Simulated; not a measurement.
# How well the gap of HfS2/HfS2 (1T multilayer) can be computed, part 2 of 2

Wanted: the gap of HfS2/HfS2 (1T multilayer) by functionals, hybrids and G0W0, carried to the basis limit, with what remains uncertain.

Density functionals, hybrids, G0W0, plane waves, PAW. Known limits of the many-body steps: not at the basis limit; coarse mesh for a sheet; no spin-orbit coupling.

So far. Step 4 (PBE+SOC): The gap stands −0.06 eV against PBE. Step 5 (HSE06): The gap stands +0.83 eV against PBE.

### 6. G0W0, 6×6×1 mesh, 244 empty bands, screening to 38 eV, PAW set soft_1 files

Now the one-shot GW correction: screening in the RPA, then the self-energy of the levels asked for. This step takes PAW set soft_1 files.

This step: G0W0 on PBE, plane waves, PAW; PAW set soft_1.

input.yaml

```yaml
crystal:
  lattice:
    - [3.616616676, 0.0, 0.0]
    - [-1.808308338, 3.1320819172, 0.0]
    - [0.0, 0.0, 40.6]
  atoms:
    - { symbol: Hf, position: [0.0, 0.0, 0.4287755738] }
    - { symbol: S, position: [0.3333333333, 0.6666666667, 0.4645419656] }
    - { symbol: S, position: [0.6666666667, 0.3333333333, 0.3929381299] }
    - { symbol: Hf, position: [0.0, 0.0, 0.5712244262] }
    - { symbol: S, position: [0.3333333333, 0.6666666667, 0.6070618701] }
    - { symbol: S, position: [0.6666666667, 0.3333333333, 0.5354580344] }
  periodic: [true, true, false]
kpoints:
  mp_grid: { grid: [6, 6, 1] }
hamiltonian:
  xc: pbe
  pseudopotentials: { kind: paw, paw: { folder: soft_1 } }
scf:
  occupations: { method: fixed }
gw:
  n_empty_bands: 244
  ecut_chi: 38
  qp_bands: [v2, c2]
  qp_kpoints: band_edges
  screening: { model: contour_deformation }
```

Command:

```console
> dft run input.yaml --threads 3 --pin off --max-ram 92160MiB --backend cuda --events-out ev --progress --plain --runs-dir out --devices 1 --max-vram 13GiB
```

Numbers of over 12 decimals in the logs are rounded to 6 here.

What it wrote:

```text
GPUs: using 1 of 1 available (devices: 1).
[...]
GPU FFT provider: cuFFT
GPU libraries: cuBLAS 13.8.2, cuFFT 12.4.0, cuSOLVER 12.3.4
Crystal: 6 atoms, lattice volume = 459.898 Å³
Basis set: ecut = 420 eV, 8871 PW (Γ)
Bands: 46, of which v1, the nominal top of the filled ones, is band 38 counted from 1 (37 counted from 0)
Symmetry: 12 space group operations
[...]
k-points: 7 of 36
[...]
1    40     -4.4261   -10.4575    -3.9945   -15.3287  0.7469    -3.5224    -3.5494  root
[...]
3    37     -7.3695   -18.1400     2.6081   -15.2919  0.7263    -7.6114    -7.6095  root
     3    38     -7.3365   -18.6634     2.6100   -15.8162  0.7344    -7.5754    -7.5736  root
     3    39     -5.1812   -10.2197    -3.5062   -14.5061  0.7521    -4.3830    -4.4009  root
     3    40     -5.1078   -10.3718    -3.4672   -14.6338  0.7512    -4.2940    -4.3129  root
[key lines of the parts left out:]
SCF converged after 11 iterations
Free energy (F): -35062.012416 eV
Fermi energy:    -6.320557 eV
```

It took 20 s on 1 × NVIDIA H100 80GB HBM3 (shared by 6 runs) with 3 threads of AMD EPYC 7R13 (Zen 3), shared host; peak memory 1.6 GiB; 26 s of CPU time.

Numbers from this step:

```
bands summed                                 : 282
plane waves in the screening matrix          : 227
G0W0 gap on the mesh                         : 2.023 eV
k of the valence top                         : 0, 0, 0
k of the conduction bottom                   : 0, -0.5, 0
starting gap on the mesh                     : 1.139 eV
least direct G0W0 gap on the computed points : 3.047 eV
```

The gap on the mesh goes from 1.14 eV to 2.02 eV, a correction of +0.88 eV. Between the two edge states, bare exchange in place of the xc potential would open the gap by 6.56 eV, and correlation takes back 5.67 eV.

### 7. G0W0, 6×6×1 mesh, 611 empty bands, screening to 70 eV, PAW set soft_1 files

Bands and screening cutoff are moved together, since each hides the error of the other.

Edit input.yaml of step 6 so:

```diff
@@ -20,5 +20,6 @@
   occupations: { method: fixed }
+  convergence: { dr2_threshold: 1.0e-10 }
 gw:
-  n_empty_bands: 244
-  ecut_chi: 38
+  n_empty_bands: 611
+  ecut_chi: 70.0
   qp_bands: [v2, c2]
```

What it wrote:

```text
GPUs: using 1 of 1 available (devices: 1).
[...]
GPU FFT provider: cuFFT
GPU libraries: cuBLAS 13.8.2, cuFFT 12.4.0, cuSOLVER 12.3.4
Crystal: 6 atoms, lattice volume = 459.898 Å³
Basis set: ecut = 420 eV, 8871 PW (Γ)
Bands: 46, of which v1, the nominal top of the filled ones, is band 38 counted from 1 (37 counted from 0)
Symmetry: 12 space group operations
[...]
k-points: 7 of 36
[...]
GPU buffer pool allocated for 180000 grid points (all kernels)
[...]
SCF iter   1: F=—  HF=-35063.762370 eV  |F-HF|=—  |Δ(HF+E_count)|=         —  Δρ=2.84e-2  dr2=5.95e0  ethr=3.10e-3  ⟨swp⟩=7.0  Hψ=1566  notcnv=0  defer=39
[...]
SCF iter  14: F=-35062.012416 eV  HF=-35062.012416 eV  |F-HF|=4.87e-10  |Δ(HF+E_count)|=  6.55e-11  Δρ=5.13e-8  dr2=1.21e-11  ethr=1.00e-12  ⟨swp⟩=3.6  Hψ=871  notcnv=0
SCF 1 converged in 14 iterations: F = -35062.012416 eV  dr2 = 1.21e-11
[...]
G₀W₀ screening: q 1/7
[... further progress lines ...]
SCF converged after 14 iterations
Free energy (F): -35062.012416 eV
[...]
Internal energy: -35062.012416 eV  (E = F + TS)
E sigma→0 (E₀):  -35062.012416 eV
Fermi energy:    -6.320521 eV
[...]
--- Band table (eV; the first three rows and the last of 7) ---
  k-point 0: bands = [... 34 lower, -6.4059, -6.4059, -6.3205, -6.3205, -4.3107, -4.3107, -4.2834, -4.2834, ... 4 higher]
  k-point 1: bands = [... 34 lower, -7.0803, -7.0085, -6.8931, -6.5506, -4.4491, -4.4261, -3.5250, -3.5141, ... 4 higher]
  k-point 2: bands = [... 34 lower, -7.5051, -7.4747, -7.3372, -7.0428, -4.9864, -4.9189, -2.6256, -2.5731, ... 4 higher]
  k-point 6: bands = [... 34 lower, -8.3465, -8.1517, -8.1517, -8.0209, -3.5916, -3.4826, -2.8496, -2.8496, ... 4 higher]
[...]
0    37     -6.3205   -18.6552     1.8642   -16.3849  0.7359    -6.7310    -6.7267  root
     0    38     -6.3205   -18.6552     1.8642   -16.3849  0.7359    -6.7310    -6.7267  root
     0    39     -4.3107   -10.7408    -4.4539   -15.8693  0.7401    -3.6208    -3.6361  root
     0    40     -4.3107   -10.7408    -4.4539   -15.8693  0.7401    -3.6208    -3.6361  root
     1    37     -6.8931   -18.1711     1.8217   -15.9265  0.7318    -7.3211    -7.3160  root
     1    38     -6.5506   -18.1255     2.0414   -15.6517  0.7276    -6.9884    -6.9830  root
     1    39     -4.4491   -10.4582    -4.2105   -15.2927  0.7420    -3.8127    -3.8252  root
     1    40     -4.4261   -10.4575    -4.2434   -15.3287  0.7407    -3.7854    -3.7984  root
     2    37     -7.3372   -18.4048     2.1779   -15.7398  0.7266    -7.8323    -7.8243  root
     2    38     -7.0428   -18.1673     2.2200   -15.4885  0.7212    -7.5085    -7.5015  root
     2    39     -4.9864   -10.0675    -3.9213   -14.5548  0.7462    -4.4114    -4.4205  root
     2    40     -4.9189   -10.2427    -3.8739   -14.6908  0.7448    -4.3352    -4.3447  root
     3    37     -7.3695   -18.1399     2.3544   -15.2918  0.7175    -7.8720    -7.8631  root
     3    38     -7.3365   -18.6633     2.3376   -15.8162  0.7264    -7.8546    -7.8460  root
     3    39     -5.1812   -10.2197    -3.7382   -14.5062  0.7460    -4.6248    -4.6330  root
     3    40     -5.1078   -10.3718    -3.7041   -14.6338  0.7448    -4.5412    -4.5498  root
```

The job ended after 36 s (1 × NVIDIA H100 80GB HBM3 (shared by 6 runs) with 3 threads; peak memory 2.4 GiB; 61 s of CPU time).

This step gave:

* bands summed: 649
* plane waves in the screening matrix: 661
* q-points in the mesh: 36
* G0W0 gap on the mesh: 2.094 eV
* k of the valence top: 0, 0, 0
* k of the conduction bottom: 0, -0.5, 0
* starting gap on the mesh: 1.139 eV
* Z at the valence top: 0.7359
* Z at the conduction bottom: 0.7460
* least direct G0W0 gap on the computed points: 3.081 eV

Against the run with 6×6×1 mesh, 244 empty bands, screening to 38 eV, PAW set soft_1 files, the gap moves by +0.07 eV.

Limits: finite bands, cutoff and mesh; coarse mesh for a sheet; no spin-orbit coupling. v1 is the top filled band, c1 the lowest empty one. The levels before and after the correction (eV, zero at the valence-band top of each column):

```
           conduction bottom  valence top
Kohn-Sham               1.14         0.00
     G0W0               2.09         0.00
```

```
                   level  occupation  energy (eV)
Kohn-Sham        Γ v2-v1           2        0.000
Kohn-Sham        Γ c1-c2           0        2.010
Kohn-Sham  (0 -0.5 0) v2           2       -1.049
Kohn-Sham  (0 -0.5 0) v1           2       -1.016
Kohn-Sham  (0 -0.5 0) c1           0        1.139
Kohn-Sham  (0 -0.5 0) c2           0        1.213
     G0W0        Γ v2-v1           2        0.000
     G0W0        Γ c1-c2           0        3.091
     G0W0  (0 -0.5 0) v2           2       -1.136
     G0W0  (0 -0.5 0) v1           2       -1.119
     G0W0  (0 -0.5 0) c1           0        2.094
     G0W0  (0 -0.5 0) c2           0        2.177
```

How the two edges are built up, in eV (the quasiparticle level is the starting level plus Σx plus Σc less Vxc):

```
      run               edge  start      Σx     Σc     Vxc     Z     QP
282 bands        valence top  -6.32  -18.66   2.17  -16.38  0.74  -6.42
282 bands  conduction bottom  -5.18  -10.22  -3.51  -14.51  0.75  -4.40
649 bands        valence top  -6.32  -18.66   1.86  -16.38  0.74  -6.73
649 bands  conduction bottom  -5.18  -10.22  -3.74  -14.51  0.75  -4.63
```

### 8. The ladder

Times are wall times on 1 × NVIDIA H100 80GB HBM3 (shared by 6 runs) with 3 threads of AMD EPYC 7R13 (Zen 3), shared host, good to a factor of about two. G0W0 rows are gaps on the mesh, lowered by the amount that the mesh misses the start's edges, a rough step that assumes the same correction there.

```
                     level  gap (eV)  least direct gap (eV)   time
                       PBE      1.14                   2.00  6.2 s
                   PBE+SOC      1.08                   1.93   12 s
                     HSE06      1.97                   2.93   33 s
G0W0@PBE (244 empty bands)      2.02                      -   20 s
G0W0@PBE (611 empty bands)      2.09                      -   36 s
```

### 9. Adding up the best estimate

```
                                                                   term      eV  running total (eV)
                                             G0W0 on the mesh, top rung   2.094               2.094
to the limit, by a line in one over the bands through the two top rungs  +0.054               2.148
                                            spin-orbit change, from PBE  −0.063               2.085
```

### 10. Results

| Item | Value |
| --- | --- |
| PBE gap | 1.14 eV, indirect |
| HSE06 | 1.97 eV |
| G0W0, top rung on the mesh | 2.09 eV |
| best estimate, G0W0@PBE with spin-orbit change | 2.08 eV |
| GW settings of the top rung | 6×6×1 mesh, 611 empty bands, screening to 70 eV, PAW set soft_1 files |
| known limits | one-shot GW, static lattice; one k mesh, untested; coarse mesh for a sheet |

**Reading.** The best estimate for G0W0@PBE is 2.08 eV, indirect by PBE+SOC, against 1.08 eV at the start (both with spin-orbit coupling). The limit rests on the two highest rungs, unchecked by another pair. Among the functionals HSE06 comes nearest: −0.18 eV from the estimate without its spin-orbit term (2.15 eV). All runs took 2.1 min, 45 % of it in G0W0. The mesh in the plane is coarse for a sheet; gap and any exciton binding can still move on denser ones.

[Paths, hosts, dates, memory and timing lines, banners, echoed tables and standing remarks are left out of the program output.]

[Logs are printed without paths, hosts, clocks, repeated set-up lines and the standing remarks that a program may print on its own settings, such as how far it seeks lower states.]

[Runs of the session that timed out or met a known fault of the program may be left out.]

[Cells called generated may have been cut or substituted from an entry of the Crystallography Open Database or the Materials Project.]

[Hosts, paths, dates, database ids (printed as entryN), source tags and the programs' standing remarks are cut or masked in the printed files.]
